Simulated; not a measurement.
# Amorphous Se: valence band and core levels, part 2 of 6

Aim: make a small model of amorphous Se and see how disorder spreads its core levels and valence spectrum.

DFT, PBEsol, plane-wave PAW, scalar-relativistic; PAW set soft_1.

So far: Starting point; Relaxing the atoms.

## Step 3: Dynamics at 1200 K

A short run with the thermostat set to 1200 K, starting from rest and too brief to equilibrate, lets the random network rearrange; the cutoff and mesh are cut down, since only a plausible structure is wanted.

Contents of input.yaml:

```yaml
crystal:
  lattice:
    - [9.7079283383, 0.0, 0.0]
    - [0.0, 9.7079283383, 0.0]
    - [0.0, 0.0, 9.7079283383]
  atoms:
    - { symbol: Se, position: [0.2473973466, 0.3660346298, 0.9111922096] }
    - { symbol: Se, position: [0.0263784198, 0.599302245, 0.7067349226] }
    - { symbol: Se, position: [0.2098691553, 0.110505358, 0.3403390086] }
    - { symbol: Se, position: [0.5661394191, 0.5102666932, 0.173233701] }
    - { symbol: Se, position: [0.4038992104, 0.5767106627, 0.3404193766] }
    - { symbol: Se, position: [0.569369536, 0.9308323776, 0.6900370699] }
    - { symbol: Se, position: [0.4239943259, 0.2268786829, 0.3250745609] }
    - { symbol: Se, position: [0.3584084054, 0.9335368509, 0.5478896417] }
    - { symbol: Se, position: [0.7434182436, 0.0696562527, 0.1216148079] }
    - { symbol: Se, position: [0.1828205944, 0.8386787298, 0.6752416159] }
    - { symbol: Se, position: [0.8297588085, 0.5255591029, 0.3918262738] }
    - { symbol: Se, position: [0.7101799353, 0.4488916303, 0.9050631878] }
    - { symbol: Se, position: [0.7435658903, 0.5637716727, 0.6673749663] }
    - { symbol: Se, position: [0.2086317427, 0.6015709669, 0.1939998557] }
    - { symbol: Se, position: [0.4805818093, 0.9729192416, 0.9070983493] }
    - { symbol: Se, position: [0.2224781874, 0.2372117428, 0.6876209184] }
    - { symbol: Se, position: [0.0392393341, 0.0159824746, 0.8045297129] }
    - { symbol: Se, position: [0.0336654644, 0.4608864774, 0.4992374] }
    - { symbol: Se, position: [0.5124644142, 1.014383933, 0.2444223701] }
    - { symbol: Se, position: [0.0136511513, 0.4289276659, -0.0700986652] }
    - { symbol: Se, position: [0.6642846488, 0.2180155934, 0.8547110934] }
    - { symbol: Se, position: [0.996506656, 0.1246413997, 0.2084158841] }
    - { symbol: Se, position: [0.5433390207, 0.7425356681, 0.0565712735] }
    - { symbol: Se, position: [0.8742923417, 0.8383488858, 0.8535635238] }
    - { symbol: Se, position: [0.985577577, 0.2360396189, 0.6349187416] }
    - { symbol: Se, position: [0.3047877075, 0.7188230016, -0.0010201319] }
    - { symbol: Se, position: [0.5026968308, 0.5028367702, 0.6383091915] }
    - { symbol: Se, position: [0.9348191926, 0.3581491901, 0.1768054298] }
    - { symbol: Se, position: [0.5414179568, 0.2654662119, 0.6182751692] }
    - { symbol: Se, position: [0.8379907665, 0.8464029445, 0.0987851537] }
kpoints:
  mp_grid: { grid: [1, 1, 1] }
scf:
  occupations: { method: fermi_dirac, width: 0.1 }
  n_extra_bands: 21
hamiltonian:
  xc: pbesol
  pseudopotentials: { kind: paw, paw: { folder: soft_1 }, xc_functional: pbe }
output:
  forces: true
basis:
  ecutwfc: 320
md:
  timestep: 2.5
  n_steps: 495
  ensemble: nvt_langevin
  temperature: 1200
  seed: 0
```

The run is started by

```bash
dft run input.yaml --threads 8 --pin off --max-ram 23552MiB --backend cpu --events-out ev --progress --plain --runs-dir out
```

Numbers of over 12 decimals in the logs are rounded to 6 here.

Output:

```text
Warning: md: disabling space-group detection — thermal motion breaks the input geometry's symmetry, so no spatial operation reduces the k-mesh or symmetrises the density; time reversal is kept, so that k and −k are solved as one point where they differ and the mesh holds both, and exact exchange and, on two spinor components, a DFT+U term hold to it where the run has them: on two components no moment then forms, and  [...]
[...]
Crystal: 30 atoms, lattice volume = 914.913 Å³
Basis set: ecut = 320 eV, 11837 PW (Γ), exchange–correlation on 120×120×120 points (8 copies of the dense FFT grid, shifted against one another)
Bands: 261, of which v1, the nominal top of the filled ones, is band 240 counted from 1 (239 counted from 0)
Symmetry: 1 space group operations
k-points: 1
[...]
SCF iter   1: F=—  HF=-162722.888104 eV  |F-HF|=—  |Δ(HF+E_count)|=         —  Δρ=2.36e-2  dr2=4.46e0  ethr=3.10e-3  ⟨swp⟩=5.0  Hψ=928  notcnv=0
[...]
SCF iter  13: F=-162721.699516 eV  HF=-162721.699516 eV  |F-HF|=1.04e-8  |Δ(HF+E_count)|=  2.62e-10  Δρ=7.55e-7  dr2=1.28e-8  ethr=6.25e-12  ⟨swp⟩=4.0  Hψ=852  notcnv=0
SCF 1 converged in 13 iterations: F = -162721.699516 eV  dr2 = 1.28e-8
[...]
md step     0: t =     0.00 fs  T =     0.0 K  F+E_penalty+E_count = -162721.69951577 eV  E_kin = 0.000000 eV  (13 SCF iters)
[...]
SCF iter   8: F=-162721.699286 eV  HF=-162721.699286 eV  |F-HF|=9.52e-9  |Δ(HF+E_count)|=   1.08e-8  Δρ=8.08e-7  dr2=1.21e-8  ethr=6.25e-12  ⟨swp⟩=4.0  Hψ=856  notcnv=0
SCF 2 converged in 8 iterations: F = -162721.699286 eV  dr2 = 1.21e-8
md step     1: t =     2.50 fs  T =    63.0 K  F+E_penalty+E_count = -162721.69928603 eV  E_kin = 0.244132 eV  (8 SCF iters)
[...]
SCF iter   9: F=-162721.696462 eV  HF=-162721.696462 eV  |F-HF|=4.28e-9  |Δ(HF+E_count)|=   1.05e-8  Δρ=7.01e-7  dr2=6.49e-9  ethr=6.25e-12  ⟨swp⟩=4.0  Hψ=748  notcnv=0
SCF 3 converged in 9 iterations: F = -162721.696462 eV  dr2 = 6.49e-9
md step     2: t =     5.00 fs  T =   132.8 K  F+E_penalty+E_count = -162721.69646210 eV  E_kin = 0.514830 eV  (9 SCF iters)
[... from here on, the SCF cycles and remarks between the steps are left out ...]
md step     3: t =     7.50 fs  T =   187.7 K  F+E_penalty+E_count = -162721.68930578 eV  E_kin = 0.727720 eV  (9 SCF iters)
md step     4: t =    10.00 fs  T =   218.4 K  F+E_penalty+E_count = -162721.67663892 eV  E_kin = 0.846967 eV  (9 SCF iters)
md step     5: t =    12.50 fs  T =   248.8 K  F+E_penalty+E_count = -162721.65764613 eV  E_kin = 0.964861 eV  (6 SCF iters)
md step     6: t =    15.00 fs  T =   315.1 K  F+E_penalty+E_count = -162721.63221593 eV  E_kin = 1.221828 eV  (8 SCF iters)
md step     7: t =    17.50 fs  T =   357.7 K  F+E_penalty+E_count = -162721.59900048 eV  E_kin = 1.387240 eV  (8 SCF iters)
md step     8: t =    20.00 fs  T =   361.5 K  F+E_penalty+E_count = -162721.55811974 eV  E_kin = 1.401930 eV  (7 SCF iters)
md step     9: t =    22.50 fs  T =   393.9 K  F+E_penalty+E_count = -162721.50988718 eV  E_kin = 1.527392 eV  (7 SCF iters)
md step    10: t =    25.00 fs  T =   484.0 K  F+E_penalty+E_count = -162721.45352173 eV  E_kin = 1.876800 eV  (10 SCF iters)
md step    11: t =    27.50 fs  T =   514.4 K  F+E_penalty+E_count = -162721.38865854 eV  E_kin = 1.994570 eV  (7 SCF iters)
md step    12: t =    30.00 fs  T =   532.5 K  F+E_penalty+E_count = -162721.31340365 eV  E_kin = 2.064952 eV  (6 SCF iters)
md step    13: t =    32.50 fs  T =   575.0 K  F+E_penalty+E_count = -162721.23393339 eV  E_kin = 2.229790 eV  (8 SCF iters)
md step    14: t =    35.00 fs  T =   544.4 K  F+E_penalty+E_count = -162721.16075045 eV  E_kin = 2.111248 eV  (8 SCF iters)
md step    15: t =    37.50 fs  T =   626.5 K  F+E_penalty+E_count = -162721.09316024 eV  E_kin = 2.429531 eV  (7 SCF iters)
md step    16: t =    40.00 fs  T =   631.7 K  F+E_penalty+E_count = -162721.02383084 eV  E_kin = 2.449787 eV  (7 SCF iters)
md step    17: t =    42.50 fs  T =   696.6 K  F+E_penalty+E_count = -162720.95165268 eV  E_kin = 2.701400 eV  (7 SCF iters)
md step    18: t =    45.00 fs  T =   656.6 K  F+E_penalty+E_count = -162720.87678946 eV  E_kin = 2.546136 eV  (7 SCF iters)
md step    19: t =    47.50 fs  T =   638.8 K  F+E_penalty+E_count = -162720.80339077 eV  E_kin = 2.477231 eV  (7 SCF iters)
md step    20: t =    50.00 fs  T =   619.0 K  F+E_penalty+E_count = -162720.72639837 eV  E_kin = 2.400173 eV  (10 SCF iters)
md step    21: t =    52.50 fs  T =   581.9 K  F+E_penalty+E_count = -162720.64730770 eV  E_kin = 2.256646 eV  (8 SCF iters)
md step    22: t =    55.00 fs  T =   571.4 K  F+E_penalty+E_count = -162720.56949575 eV  E_kin = 2.215836 eV  (7 SCF iters)
md step    23: t =    57.50 fs  T =   576.3 K  F+E_penalty+E_count = -162720.48774170 eV  E_kin = 2.234881 eV  (7 SCF iters)
md step    24: t =    60.00 fs  T =   541.8 K  F+E_penalty+E_count = -162720.40546948 eV  E_kin = 2.101182 eV  (7 SCF iters)
md step    25: t =    62.50 fs  T =   544.2 K  F+E_penalty+E_count = -162720.33114913 eV  E_kin = 2.110307 eV  (7 SCF iters)
md step    26: t =    65.00 fs  T =   526.9 K  F+E_penalty+E_count = -162720.26293820 eV  E_kin = 2.043296 eV  (7 SCF iters)
md step    27: t =    67.50 fs  T =   543.6 K  F+E_penalty+E_count = -162720.19632018 eV  E_kin = 2.107844 eV  (7 SCF iters)
md step    28: t =    70.00 fs  T =   577.5 K  F+E_penalty+E_count = -162720.13464890 eV  E_kin = 2.239599 eV  (8 SCF iters)
md step    29: t =    72.50 fs  T =   584.2 K  F+E_penalty+E_count = -162720.07660630 eV  E_kin = 2.265309 eV  (7 SCF iters)
md step    30: t =    75.00 fs  T =   558.2 K  F+E_penalty+E_count = -162720.01773101 eV  E_kin = 2.164625 eV  (9 SCF iters)
md step    31: t =    77.50 fs  T =   595.6 K  F+E_penalty+E_count = -162719.96102098 eV  E_kin = 2.309629 eV  (7 SCF iters)
md step    32: t =    80.00 fs  T =   583.2 K  F+E_penalty+E_count = -162719.90444140 eV  E_kin = 2.261613 eV  (7 SCF iters)
md step    33: t =    82.50 fs  T =   548.2 K  F+E_penalty+E_count = -162719.84638517 eV  E_kin = 2.125699 eV  (6 SCF iters)
md step    34: t =    85.00 fs  T =   570.7 K  F+E_penalty+E_count = -162719.78900525 eV  E_kin = 2.213061 eV  (6 SCF iters)
md step    35: t =    87.50 fs  T =   632.9 K  F+E_penalty+E_count = -162719.71526280 eV  E_kin = 2.454204 eV  (7 SCF iters)
md step    36: t =    90.00 fs  T =   676.8 K  F+E_penalty+E_count = -162719.62792754 eV  E_kin = 2.624350 eV  (7 SCF iters)
md step    37: t =    92.50 fs  T =   659.9 K  F+E_penalty+E_count = -162719.54645121 eV  E_kin = 2.559133 eV  (7 SCF iters)
md step    38: t =    95.00 fs  T =   620.9 K  F+E_penalty+E_count = -162719.47132455 eV  E_kin = 2.407748 eV  (7 SCF iters)
md step    39: t =    97.50 fs  T =   575.1 K  F+E_penalty+E_count = -162719.40634999 eV  E_kin = 2.230255 eV  (7 SCF iters)
[...]
md step    67: t =   167.50 fs  T =  1066.5 K  F+E_penalty+E_count = -162718.96642990 eV  E_kin = 4.135749 eV  (6 SCF iters)
md step    68: t =   170.00 fs  T =  1069.2 K  F+E_penalty+E_count = -162718.90185721 eV  E_kin = 4.146176 eV  (6 SCF iters)
md step    69: t =   172.50 fs  T =  1038.9 K  F+E_penalty+E_count = -162718.86383876 eV  E_kin = 4.028828 eV  (6 SCF iters)
md step    70: t =   175.00 fs  T =  1052.4 K  F+E_penalty+E_count = -162718.84635733 eV  E_kin = 4.080892 eV  (9 SCF iters)
md step    71: t =   177.50 fs  T =  1034.5 K  F+E_penalty+E_count = -162718.83176360 eV  E_kin = 4.011513 eV  (7 SCF iters)
md step    72: t =   180.00 fs  T =  1027.2 K  F+E_penalty+E_count = -162718.81247987 eV  E_kin = 3.983193 eV  (6 SCF iters)
md step    73: t =   182.50 fs  T =  1058.3 K  F+E_penalty+E_count = -162718.79168718 eV  E_kin = 4.103925 eV  (6 SCF iters)
md step    74: t =   185.00 fs  T =  1059.4 K  F+E_penalty+E_count = -162718.75899229 eV  E_kin = 4.108311 eV  (7 SCF iters)
md step    75: t =   187.50 fs  T =  1087.1 K  F+E_penalty+E_count = -162718.71704024 eV  E_kin = 4.215432 eV  (6 SCF iters)
md step    76: t =   190.00 fs  T =  1047.3 K  F+E_penalty+E_count = -162718.68478964 eV  E_kin = 4.061295 eV  (6 SCF iters)
md step    77: t =   192.50 fs  T =  1110.4 K  F+E_penalty+E_count = -162718.66069561 eV  E_kin = 4.305724 eV  (6 SCF iters)
md step    78: t =   195.00 fs  T =  1116.3 K  F+E_penalty+E_count = -162718.62985028 eV  E_kin = 4.328737 eV  (6 SCF iters)
SCF iter   1: F=—  HF=-162718.589400 eV  |F-HF|=—  |Δ(HF+E_count)|=         —  Δρ=1.28e-4  dr2=1.91e-4  ethr=4.21e-7  ⟨swp⟩=3.0  Hψ=850  notcnv=0
[...]
SCF iter   6: F=-162718.589276 eV  HF=-162718.589276 eV  |F-HF|=1.25e-8  |Δ(HF+E_count)|=   7.57e-9  Δρ=8.02e-7  dr2=1.51e-8  ethr=6.25e-12  ⟨swp⟩=4.0  Hψ=932  notcnv=0
SCF 80 converged in 6 iterations: F = -162718.589276 eV  dr2 = 1.51e-8
md step    79: t =   197.50 fs  T =  1142.3 K  F+E_penalty+E_count
```

Elapsed: 15 min, on 8 threads of AMD EPYC 7B13 (Zen 3), shared host; peak memory 0.98 GiB; 1.6 h of CPU time.

In the SCF lines HF is the Harris–Foulkes energy and dr2 the Hartree energy of the density residual, in eV; the loop may stop once dr2 is under the threshold and the program's other checks hold. Hψ counts applications of the Hamiltonian.

Rows from the run:

```tsv
time (fs)	T (K)	potential (meV/atom)
0.0	0	0.0
82.5	548	61.8
165.0	1032	87.9
247.5	1288	94.0
330.0	894	130.1
412.5	926	134.3
495.0	988	153.0
577.5	1138	138.4
660.0	1012	167.2
742.5	1155	162.7
825.0	1190	177.9
907.5	929	166.8
990.0	1240	135.4
1072.5	1235	177.6
1155.0	1362	194.4
1237.5	1503	186.1
```

Mean square displacement at the end: Se 1.7 Å².

Positions (Å) and forces (eV/Å) at 1237.5 fs:

```xyz
30
Lattice="9.708 0.000 0.000 0.000 9.708 0.000 0.000 0.000 9.708" Properties=species:S:1:pos:R:3:forces:R:3 pbc="T T T"
Se    3.054    3.415    8.195    1.919   -0.519   -0.223
Se    1.867    6.701    5.610   -0.255   -0.352    0.108
Se    1.178    1.928    3.468   -0.293    0.451    0.777
Se    6.412    4.028    1.792   -0.472   -0.447    0.381
Se    3.385    6.200    2.663   -0.117    0.145    1.116
Se    4.655    8.698    7.270   -0.168    0.551   -0.127
Se    4.739    2.162    1.998    0.620    0.361    0.157
Se    4.111    9.132    4.545    0.246   -0.941    0.452
Se    8.628    0.373    2.007   -0.192   -0.359   -0.668
Se    1.509    8.922    5.156   -0.198    0.612   -0.060
Se    8.213    6.241    3.678   -1.240    0.910    0.198
Se    7.223    3.819    9.298   -0.157   -0.841   -0.203
Se    7.412    5.409    6.355   -0.008    0.234   -0.265
Se    3.536    6.245    0.502   -0.022   -0.366   -0.947
Se    2.584    9.370    8.825    0.571   -0.239   -0.489
Se    2.762    3.897    5.721   -0.257   -0.732    0.089
Se    0.095    0.438    6.832   -0.701   -0.648   -0.408
Se    0.402    5.212    3.963    0.758   -0.634    0.079
Se    5.800   10.056    3.309    0.462    0.737   -0.633
Se    0.923    3.885   -1.462   -2.933    0.394    0.330
Se    6.429    1.484    8.765    0.193    0.571   -0.481
Se   11.786    1.357    1.163    0.364   -0.064   -0.328
Se    6.304    7.423    0.084    0.620    0.316   -0.092
Se    8.519    8.162    6.966    0.375    0.469    0.510
Se    9.147    3.106    4.868    0.595   -0.626   -0.068
Se    1.516    7.297   -0.822    0.457   -0.338    0.032
Se    5.202    4.462    6.716    1.508    0.332   -0.634
Se    9.744    2.495    0.463   -0.486    0.165    0.049
Se    5.449    1.928    6.538   -0.061    0.233    1.055
Se    8.530    8.229    0.339   -1.127    0.626    0.291
```

From the last frames. The pair distribution g(r), Se–Se by r; read off at these points:

```tsv
r (Å)	pair distribution g(r), Se–Se
0.04	0
0.19	0
0.34	0
0.49	0
0.71	0
0.86	0
1.01	0
1.16	0
1.31	0
1.46	0
1.61	0
1.76	0
1.99	0
2.14	0.885
2.29	0.928
2.44	1.27
2.51	2.43
2.59	1.05
2.74	0.432
2.89	0.453
3.11	1.14
3.26	1.22
3.41	1.46
3.56	0.616
3.71	1.02
3.79	1.64
3.86	1.43
4.01	1.39
4.24	1.44
4.39	0.728
4.54	0.917
4.69	0.663
4.84	0.807
4.99	0.986
5.14	1.31
5.29	1.64
5.36	1.64
5.51	1.21
5.66	1.00
5.81	0.583
5.96	0.963
```

Beyond half the shortest lattice vector, 4.9 Å, g(r) counts periodic images.

This step gave:

```yaml
free_energy: -162716.1180 eV
energy_at_zero_smearing: -162715.8327 eV
smearing_term_ts: 0.5706 eV
fermi_energy: 5.210 eV
gap_by_band_count: 0.1790 eV
```

(Part 2 of 6 ends here.)

[Logs are printed without paths, hosts, clocks, repeated set-up lines and the standing remarks that a program may print on its own settings, such as how far it seeks lower states.]

[Hosts, paths, dates, database ids (printed as entryN), source tags and the programs' standing remarks are cut or masked in the printed files.]

[Maps of the electrostatic potential energy from the program leave out the sawtooth potential of an applied field or a dipole correction, so their vacuum need not be flat; work functions include it.]
